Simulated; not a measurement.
# Sr on Ta(110): change of the work function

How does Sr on the shortbridge site change the work function of Ta(110) as the layer fills?

Calculated with an electronic-structure code; plane-wave DFT, PBEsol, built-in PAW.

Report form: the programs' logs are mostly left out.

## 1. The structure

The cell holds 4 atoms: 4 Ta. Its edges and angles: a = 2.867 Å, b = 2.867 Å, c = 25.022 Å, α = 90.0°, β = 90.0°, γ = 70.5°. Vacuum lies along c.

## 2. The clean slab

The bare slab comes first, as the zero from which every change is counted. The two lowest layers are held at bulk places and the upper ones relax. The dipole correction removes the false field that a one-sided slab makes across the periodic vacuum, so each face gets a flat vacuum level of its own.

The input, input.yaml:

```yaml
crystal:
  lattice:
    - [2.3405234457, -1.655, 0.0]
    - [2.3405234457, 1.655, 0.0]
    - [0.0, 0.0, 25.0215703372]
  atoms:
    - { symbol: Ta, position: [0.0, 0.0, 0.3596896549] }
    - { symbol: Ta, position: [0.5, 0.5, 0.453229885] }
    - { symbol: Ta, position: [0.0, 0.0, 0.546770115] }
    - { symbol: Ta, position: [0.5, 0.5, 0.6403103451] }
kpoints:
  mp_grid: { grid: [11, 11, 1] }
hamiltonian:
  xc: pbesol
scf:
  occupations: { method: fermi_dirac, width: 0.1 }
  convergence: { dr2_threshold: 1.0e-08 }
efield:
  axis: 3
  dipole_correction: true
  ramp_position: 0.97
  ramp_width: 0.06
relax:
  f_tol: 0.02
  max_steps: 60
  constraints: [{ sites: [0, 1] }]
output:
  write_potential: true
  write_density: true
  volumetric_format: npy
```

Started as:

```sh
> dft run input.yaml --threads 4 --pin off --max-ram 6144MiB --backend cpu --events-out ev --progress --plain --runs-dir out
```

Elapsed: 23 s, on 4 threads of Arm Neoverse V1, shared host; peak memory 0.55 GiB.

Relaxation path:

```tsv
step	energy less that of the first step (eV)	largest force component (eV/Å)
1	0.0000	0.7405
2	-0.0502	0.6380
3	-0.0635	0.2422
4	-0.0679	0.0205
5	-0.0679	0.0010
```

The run keeps the 4 symmetry operations that it works with, so distortions that break them were not tested.

The atoms that moved most (Å):

```tsv
atom	dx	dy	dz	length
Ta4	0.000	0.000	-0.194	0.194
Ta3	0.000	0.000	-0.049	0.049
```

Final coordinates:

```cif
data_structure
_symmetry_space_group_name_H-M 'P 1'
_symmetry_Int_Tables_number 1
_cell_length_a 2.8665
_cell_length_b 2.8665
_cell_length_c 25.0216
_cell_angle_alpha 90.000
_cell_angle_beta 90.000
_cell_angle_gamma 70.529
_cell_volume 193.85
loop_
_atom_site_label
_atom_site_type_symbol
_atom_site_fract_x
_atom_site_fract_y
_atom_site_fract_z
_atom_site_occupancy
Ta1 Ta 0.00000 0.00000 0.35969 1
Ta2 Ta 0.50000 0.50000 0.45323 1
Ta3 Ta 0.00000 0.00000 0.54482 1
Ta4 Ta 0.50000 0.50000 0.63257 1
```

This step gave:

```
energy at zero smearing        : -39223.4246 eV
work function, upper face      : 4.823 eV
work function, lower face      : 4.919 eV
dipole along the normal        : 0.004109 e·Å
step between the vacuum levels : -0.09597 eV
```

Running mean over 2.341 Å of the planar mean; the ramp of the sawtooth is left out. The electron's electrostatic potential energy less the Fermi level by z:

```tsv
z (Å)	electron's electrostatic potential energy less the Fermi level (eV)
3.5	4.92
4.0	4.92
4.5	4.91
5.0	4.90
5.5	4.86
6.0	4.73
6.5	4.32
7.0	3.07
7.5	-0.126
8.0	-5.10
8.5	-8.81
9.0	-10.0
9.5	-10.0
10.0	-9.93
10.5	-9.88
11.0	-9.87
11.5	-9.95
12.0	-10.2
12.5	-10.3
13.0	-10.2
13.5	-10.0
14.0	-10.4
14.5	-11.1
15.0	-11.2
15.5	-10.6
16.0	-9.92
16.5	-7.86
17.0	-3.41
17.5	1.19
18.0	3.58
18.5	4.43
19.0	4.70
19.5	4.79
20.0	4.81
20.5	4.82
21.0	4.82
21.5	4.82
```

The relaxation took 5 steps and lowered the energy by 0.068 eV; the largest force on the free atoms ends at 9.8e-4 eV/Å.

The work function of the upper face is 4.82 eV.

## 3. The covered slab, coverage 0.25 ML

System of this step: Sr/Ta(110). The cell holds 17 atoms: 16 Ta and 1 Sr. Cell: a = 5.733 Å, b = 5.733 Å, c = 28.382 Å, α = 90.0°, β = 90.0°, γ = 70.5°. Vacuum lies along c.

The clean slab as it ended is repeated in the plane and the adsorbate is set on one face; the cell's size fixes the coverage, and the k-mesh shrinks with it to keep the sampling density about even. Adsorbate and upper layers relax, since the dipole depends on the height.

The input, input.yaml:

```yaml
crystal:
  lattice:
    - [4.6810468914, -3.31, 0.0]
    - [4.6810468914, 3.31, 0.0]
    - [0.0, 0.0, 28.3823835106]
  atoms:
    - { symbol: Ta, position: [0.0, 0.0, 0.3170981041] }
    - { symbol: Ta, position: [0.25, 0.25, 0.3995620538] }
    - { symbol: Ta, position: [0.0, 0.0, 0.480310962] }
    - { symbol: Ta, position: [0.25, 0.25, 0.5576691452] }
    - { symbol: Ta, position: [0.0, 0.5, 0.3170981041] }
    - { symbol: Ta, position: [0.25, 0.75, 0.3995620538] }
    - { symbol: Ta, position: [0.0, 0.5, 0.480310962] }
    - { symbol: Ta, position: [0.25, 0.75, 0.5576691452] }
    - { symbol: Ta, position: [0.5, 0.0, 0.3170981041] }
    - { symbol: Ta, position: [0.75, 0.25, 0.3995620538] }
    - { symbol: Ta, position: [0.5, 0.0, 0.480310962] }
    - { symbol: Ta, position: [0.75, 0.25, 0.5576691452] }
    - { symbol: Ta, position: [0.5, 0.5, 0.3170981041] }
    - { symbol: Ta, position: [0.75, 0.75, 0.3995620538] }
    - { symbol: Ta, position: [0.5, 0.5, 0.480310962] }
    - { symbol: Ta, position: [0.75, 0.75, 0.5576691452] }
    - { symbol: Sr, position: [0.0, 0.25, 0.6829018959] }
kpoints:
  mp_grid: { grid: [6, 6, 1] }
hamiltonian:
  xc: pbesol
scf:
  occupations: { method: fermi_dirac, width: 0.1 }
  convergence: { dr2_threshold: 1.0e-08 }
efield:
  axis: 3
  dipole_correction: true
  ramp_position: 0.97
  ramp_width: 0.06
relax:
  f_tol: 0.02
  max_steps: 60
  constraints: [{ sites: [0, 1, 4, 5, 8, 9, 12, 13] }]
output:
  bader: true
  dos: { projected: true, e_range: [-8, 4] }
  write_potential: true
  write_density: true
  volumetric_format: npy
  elf: true
```

Wall time 11 min (4 threads); peak memory 3.7 GiB; 42 min of CPU time.

Step by step:

```tsv
step	energy less that of the first step (eV)	largest force component (eV/Å)
1	0.0000	1.1737
2	-0.2187	1.1763
3	-0.4700	0.8951
4	-0.6121	0.4169
5	-0.6568	0.1567
6	-0.6604	0.0718
7	-0.6614	0.0061
```

The run keeps the 2 symmetry operations that it works with, so distortions that break them were not tested.

The atoms that moved most (Å):

```tsv
atom	dx	dy	dz	length
Sr17	0.000	0.000	-0.751	0.751
Ta8	0.007	0.023	0.095	0.098
Ta16	-0.007	-0.023	0.095	0.098
Ta4	0.010	0.009	-0.030	0.033
Ta12	-0.010	-0.009	-0.030	0.033
Ta15	-0.001	0.015	0.000	0.015
Ta11	0.001	-0.015	0.000	0.015
Ta7	0.000	0.013	-0.003	0.014
```

The relaxed structure:

```xyz
17
Lattice="4.6810 -3.3100 0.0000 4.6810 3.3100 0.0000 0.0000 0.0000 28.3824" Properties=species:S:1:pos:R:3
Ta    0.0000    0.0000    9.0000
Ta    2.3405    0.0000   11.3405
Ta    0.0004   -0.0135   13.6295
Ta    2.3503    0.0087   15.7980
Ta    2.3405    1.6550    9.0000
Ta    4.6810    1.6550   11.3405
Ta    2.3401    1.6685   13.6295
Ta    4.6879    1.6776   15.9229
Ta    2.3405   -1.6550    9.0000
Ta    4.6810   -1.6550   11.3405
Ta    2.3419   -1.6699   13.6321
Ta    4.6712   -1.6637   15.7980
Ta    4.6810    0.0000    9.0000
Ta    7.0216    0.0000   11.3405
Ta    4.6797    0.0149   13.6321
Ta    7.0147   -0.0226   15.9229
Sr    1.1703    0.8275   18.6312
```

Numbers from this step:

| Property | Result |
| --- | --- |
| energy at zero smearing | -160386.8766 eV |
| work function, upper face | 2.039 eV |
| work function, lower face | 4.878 eV |
| dipole along the normal | 0.4863 e·Å |
| step between the vacuum levels | -2.840 eV |

Running mean over 2.341 Å of the planar mean; the ramp of the sawtooth is left out. The electron's electrostatic potential energy less the Fermi level by z:

```tsv
z (Å)	electron's electrostatic potential energy less the Fermi level (eV)
4	4.88
5	4.86
6	4.69
7	3.05
8	-5.10
9	-10.0
10	-9.92
11	-9.86
12	-10.2
13	-10.2
14	-10.3
15	-10.9
16	-9.90
17	-4.84
18	-1.66
19	-2.03
20	0.109
21	1.65
22	1.95
23	2.02
24	2.03
25	2.04
```

The density of states has structure finer than the step of the table below, so its rows give means over 0.25 eV, whole bins alone (the curve runs from -8 to 1.77 eV). Peaks (eV: height): -1.530: 36.0, -1.290: 36.0, -1.200: 31.8, -1.050: 29.9, -0.810: 27.5, -0.300: 34.1, 0.120: 26.7.

Table of density of states by energy, zero at the Fermi level; means over each step:

energy (eV), density of states (states/eV a cell) and a bar:
```
    -7.75        0.0 
    -7.50        0.4 
    -7.25        0.9 #
    -7.00        0.9 #
    -6.75        0.9 #
    -6.50        0.9 #
    -6.25        1.8 ##
    -6.00        2.3 ##
    -5.75        2.4 ##
    -5.50        2.3 ##
    -5.25        1.5 #
    -5.00        3.8 ####
    -4.75        4.2 ####
    -4.50        5.1 #####
    -4.25        7.8 #######
    -4.00       10.6 ##########
    -3.75       10.3 ##########
    -3.50       11.3 ###########
    -3.25       14.8 ##############
    -3.00       18.6 ##################
    -2.75       13.8 #############
    -2.50       11.3 ###########
    -2.25        9.6 #########
    -2.00        8.0 ########
    -1.75       13.9 #############
    -1.50       31.5 ##############################
    -1.25       29.4 ############################
    -1.00       24.1 #######################
    -0.75       23.3 ######################
    -0.50       23.6 ######################
    -0.25       27.9 ###########################
     0.00       22.6 #####################
     0.25       16.8 ################
     0.50       15.3 ###############
     0.75       14.6 ##############
     1.00       17.1 ################
     1.25       13.0 ############
     1.50       13.0 ############
```

Projected DOS per atom over height of the atomic layer and energy from the Fermi level. Layers: Ta4 Ta4 Ta4 Ta4 Sr from below.

Ten even steps from '0' (0.00 states/eV) to '9' (1.92 states/eV), each cell a mean:
```
41130
32250
42253
64352
96681
96560
97791
68995
21231
33330
45540
34540
23430
12320
11110
00000
00000
00000
00000
00000
00000
00000
```
Columns: height of the atomic layer (Å) from 9 to 18.6 (not evenly spaced); rows upwards: energy from the Fermi level (eV) from -7.96 to 1.75.

Valence density in the ca plane at fractional y = 0.248, with atoms of Ta and Sr within 0.2 Å of it. It is the smooth field of the valence electrons, not physical close to the nuclei.

Ten even steps from '0' (0.0 e/Å³) to '9' (4.3 e/Å³), each cell a mean:
```
00000010000000000010000145552000000000000000
00001442100000001343100013421000000000000000
00015997200000013898300000100000000000000000
00017999300000015989500000000000000000000000
00015996200000013898300000000000000000000000
00001342100000001343100000000000000000000000
00000010000000000010000000000000000000000000
00000000000000000000000000000000000000000000
00001121000000000121000000000000000000000000
00013774100000002676200000000000000000000000
00016998300000015999400000000000000000000000
00016998300000014999400000000000000000000000
00013774100000002675200012210000000000000000
00000111000000000121000035541000000000000000
00000000000000000000000145452000000000000000
```
Columns run along c (16.0 Å, from fractional 0.33 to 0.89 of the cell), rows up along a (5.7 Å). Atoms in or near the plane, at fractional coordinates: Ta at (0.40, 0.25), Ta at (0.56, 0.25), Ta at (0.40, 0.75), Ta at (0.56, 0.75), Sr at (0.66, 0.00).

ELF in the ca plane at fractional y = 0.248, with atoms of Ta and Sr within 0.2 Å of it. It is the smooth field of the valence electrons, not physical close to the nuclei.

Values, 8 rows by 16 columns, each cell a mean:
```
0.39 0.31 0.36 0.41 0.32 0.40 0.38 0.32 0.40 0.69 0.59 0.18 0.39 0.15 0.02 0.00
0.42 0.46 0.51 0.35 0.41 0.39 0.50 0.46 0.15 0.40 0.17 0.16 0.25 0.08 0.01 0.00
0.42 0.42 0.56 0.34 0.39 0.39 0.56 0.41 0.24 0.12 0.08 0.14 0.10 0.03 0.01 0.00
0.41 0.33 0.30 0.46 0.32 0.44 0.32 0.28 0.38 0.32 0.19 0.11 0.05 0.01 0.00 0.00
0.39 0.31 0.36 0.41 0.32 0.40 0.38 0.27 0.35 0.28 0.17 0.12 0.06 0.02 0.00 0.00
0.42 0.46 0.51 0.35 0.41 0.40 0.50 0.47 0.19 0.09 0.06 0.15 0.14 0.04 0.01 0.00
0.42 0.42 0.56 0.34 0.39 0.38 0.56 0.41 0.19 0.62 0.30 0.17 0.30 0.10 0.01 0.00
0.41 0.33 0.31 0.46 0.32 0.44 0.33 0.35 0.46 0.53 0.65 0.19 0.42 0.16 0.02 0.00
```
Columns run along c (16.0 Å, from fractional 0.33 to 0.89 of the cell), rows up along a (5.7 Å). Atoms in or near the plane, at fractional coordinates: Ta at (0.40, 0.25), Ta at (0.56, 0.25), Ta at (0.40, 0.75), Ta at (0.56, 0.75), Sr at (0.66, 0.00).

Electrostatic potential energy in the ca plane at fractional y = 0.248, with atoms of Ta and Sr within 0.2 Å of it. With pseudopotentials it is smooth inside the atoms' cores, unlike the true potential.

Values in eV, 8 rows by 16 columns, each cell a mean:
```
  4  -3 -11   4   3   3 -11  -2  -8 -58 -14   5   7   7   7   7
  5 -26 -53  -2   5  -3 -54 -23   2  -5   1   6   7   7   7   8
  4 -20 -43   0   5  -1 -44 -18   6   6   6   7   7   7   7   8
  4   2  -3   5   2   4  -3   2   7   8   7   7   7   7   7   8
  4  -2 -11   4   3   3 -11  -2   7   7   7   7   7   7   7   8
  5 -26 -53  -2   5  -3 -55 -24   5   4   5   6   7   7   7   8
  4 -20 -43   0   5  -1 -44 -18   0 -16  -1   5   7   7   7   8
  4   2  -3   5   2   5  -3   2 -13 -68 -19   5   7   7   7   7
```
Columns run along c (16.0 Å, from fractional 0.33 to 0.89 of the cell; values clipped at the 3rd and 97th percentile), rows up along a (5.7 Å). Atoms in or near the plane, at fractional coordinates: Ta at (0.40, 0.25), Ta at (0.56, 0.25), Ta at (0.40, 0.75), Ta at (0.56, 0.75), Sr at (0.66, 0.00).

The relaxation took 7 steps and lowered the energy by 0.66 eV; the largest force on the free atoms ends at 0.0061 eV/Å.

By hand: a sheet of dipoles makes a step −p/(ε₀A) in the electron's potential. With e/ε₀ = 180.95 V·Å, p = 0.4863 e·Å and A = 30.99 Å², that is −180.95 × (0.4863) / 30.99 = -2.840 eV, and the two vacuum levels of the run differ by -2.840 eV.

The covered face has 2.04 eV, -2.78 eV against the clean one; the bare back face has moved by -0.04 eV, a measure of how thin the slab is.

## 4. The covered slab, coverage 0.5 ML

System of this step: Sr/Ta(110). The cell holds 18 atoms: 16 Ta and 2 Sr. Its edges and angles: a = 5.733 Å, b = 5.733 Å, c = 28.382 Å, α = 90.0°, β = 90.0°, γ = 70.5°. Vacuum lies along c.

Another coverage, to see how the dipoles act on each other as their distance changes.

input.yaml, as its differences from that of step 3:

```diff
@@ -23,2 +23,3 @@
     - { symbol: Sr, position: [0.0, 0.25, 0.6829018959] }
+    - { symbol: Sr, position: [0.5, 0.75, 0.6829018959] }
 kpoints:
@@ -45,2 +46 @@
   volumetric_format: npy
-  elf: true
```

The job ended after 9.4 min (4 threads; peak memory 3.9 GiB; 37 min of CPU time).

Relaxation path:

```tsv
step	energy less that of the first step (eV)	largest force component (eV/Å)
1	0.0000	0.7883
2	-0.3646	0.5820
3	-0.5510	0.2748
4	-0.6096	0.1177
5	-0.6132	0.0457
6	-0.6137	0.0028
```

Forces are held to the 4 operations that the run works with; a distortion that breaks them can't arise in this run.

The atoms that moved most (Å):

```tsv
atom	dx	dy	dz	length
Sr18	0.000	0.000	-0.584	0.584
Sr17	0.000	0.000	-0.584	0.584
Ta4	-0.023	-0.013	0.020	0.033
Ta8	0.023	0.013	0.020	0.033
Ta12	0.023	0.013	0.020	0.033
Ta16	-0.023	-0.013	0.020	0.033
```

Final coordinates:

```
Ta Sr
1.0
     4.68105   -3.31000    0.00000
     4.68105    3.31000    0.00000
     0.00000    0.00000   28.38238
Ta Sr
16 2
Direct
  0.00000 0.00000 0.31710
  0.25000 0.25000 0.39956
  0.00011 0.00048 0.48029
  0.24959 0.24553 0.55837
  0.00000 0.50000 0.31710
  0.25000 0.75000 0.39956
  0.99989 0.49952 0.48029
  0.25041 0.75447 0.55837
  0.50000 0.00000 0.31710
  0.75000 0.25000 0.39956
  0.49989 0.99952 0.48029
  0.75041 0.25447 0.55837
  0.50000 0.50000 0.31710
  0.75000 0.75000 0.39956
  0.50011 0.50048 0.48029
  0.74959 0.74553 0.55837
  0.00000 0.25000 0.66234
  0.50000 0.75000 0.66234
```

Numbers from this step:

```yaml
energy_at_zero_smearing: -163878.8734 eV
work_function_upper_face: 3.025 eV
work_function_lower_face: 4.901 eV
dipole_along_the_normal: 0.3213 e·Å
step_between_the_vacuum_levels: -1.876 eV
```

Running mean over 2.341 Å of the planar mean; the ramp of the sawtooth is left out. Table of electron's electrostatic potential energy less the Fermi level by z:

```tsv
z (Å)	electron's electrostatic potential energy less the Fermi level (eV)
4	4.90
5	4.88
6	4.71
7	3.06
8	-5.10
9	-10.0
10	-9.92
11	-9.87
12	-10.2
13	-10.2
14	-10.4
15	-11.0
16	-9.86
17	-4.99
18	-4.90
19	-6.58
20	-2.50
21	1.95
22	2.81
23	2.99
24	3.02
25	3.02
```

The density of states has structure finer than the step of the table below, so its rows give means over 0.25 eV, whole bins alone (the curve runs from -8 to 1.62 eV). Peaks (eV: height): -1.620: 41.4, -1.500: 28.0, -1.260: 42.5, -1.080: 46.3, -0.990: 29.5, -0.390: 34.0, -0.300: 36.7.

The density of states by energy, zero at the Fermi level; means over each step:

energy (eV), density of states (states/eV a cell) and a bar:
```
    -7.75        0.0 
    -7.50        0.4 
    -7.25        0.9 #
    -7.00        0.9 #
    -6.75        0.9 #
    -6.50        1.0 #
    -6.25        1.8 ##
    -6.00        2.3 ##
    -5.75        2.4 ##
    -5.50        2.3 ##
    -5.25        1.5 #
    -5.00        4.0 ####
    -4.75        4.2 ####
    -4.50        5.7 ######
    -4.25        7.4 #######
    -4.00       10.8 ###########
    -3.75       10.3 ##########
    -3.50       11.7 ############
    -3.25       14.6 ###############
    -3.00       19.3 ###################
    -2.75       14.3 ##############
    -2.50       12.1 ############
    -2.25       10.9 ###########
    -2.00        9.5 #########
    -1.75       16.0 ################
    -1.50       27.1 ###########################
    -1.25       28.9 #############################
    -1.00       24.9 #########################
    -0.75       23.7 ########################
    -0.50       25.9 ##########################
    -0.25       30.1 ##############################
     0.00       23.0 #######################
     0.25       19.8 ####################
     0.50       18.7 ###################
     0.75       16.2 ################
     1.00       15.9 ################
     1.25       13.4 #############
```

Projected DOS per atom over height of the atomic layer and energy from the Fermi level. Layers: Ta4 Ta4 Ta4 Ta4 Sr2 from below.

Ten even steps from '0' (0.00 states/eV) to '9' (2.07 states/eV), each cell a mean:
```
32131
32241
42341
74362
96672
86560
88770
45671
21242
33330
45540
23430
23420
12210
11110
00000
00000
00000
00000
00000
00000
00000
```
Columns: height of the atomic layer (Å) from 9 to 18.8 (not evenly spaced); rows upwards: energy from the Fermi level (eV) from -7.96 to 1.54.

The relaxation took 6 steps and lowered the energy by 0.61 eV; the largest force on the free atoms ends at 0.0028 eV/Å.

The covered face has 3.02 eV, -1.80 eV against the clean one; the bare back face has moved by -0.02 eV, a measure of how thin the slab is.

## 5. Work function against coverage

This step: plane-wave DFT, PBEsol, built-in PAW; work function against coverage.

The runs are now put side by side.

This step gave:

* work function of the clean face: 4.823 eV
* largest change of the work function: -2.784 eV

The work function of the covered face by coverage:

```tsv
coverage (adsorbates/nm²)	work function of the covered face (eV)
0.00	4.82
3.23	2.04
6.45	3.02
```

The dipole per adsorbate comes from the change of the cell's dipole. Coverage, by row:

```tsv
coverage (1/nm²)	coverage (ML)	work function (eV)	change (eV)	dipole per adsorbate, positive end outwards (debye)	mean height of the added atoms over the highest substrate atom (Å)
3.227	0.25	2.039	-2.784	2.257	2.708
6.454	0.5	3.025	-1.798	0.732	2.951
```

[end of part 1 of 2]

[Logs are printed without paths, hosts, clocks, repeated set-up lines and the standing remarks that a program may print on its own settings, such as how far it seeks lower states.]

[Hosts, paths, dates, database ids (printed as entryN), source tags and the programs' standing remarks are cut or masked in the printed files.]

[Maps of the electrostatic potential energy from the program leave out the sawtooth potential of an applied field or a dipole correction, so their vacuum need not be flat; planar profiles and work functions include it.]

[The density of states shown here was stored with 400 of the rows of the run's finer table, so its peaks can read low, often by over a quarter, or be missed, and its means over a window can be off by a tenth or more.]
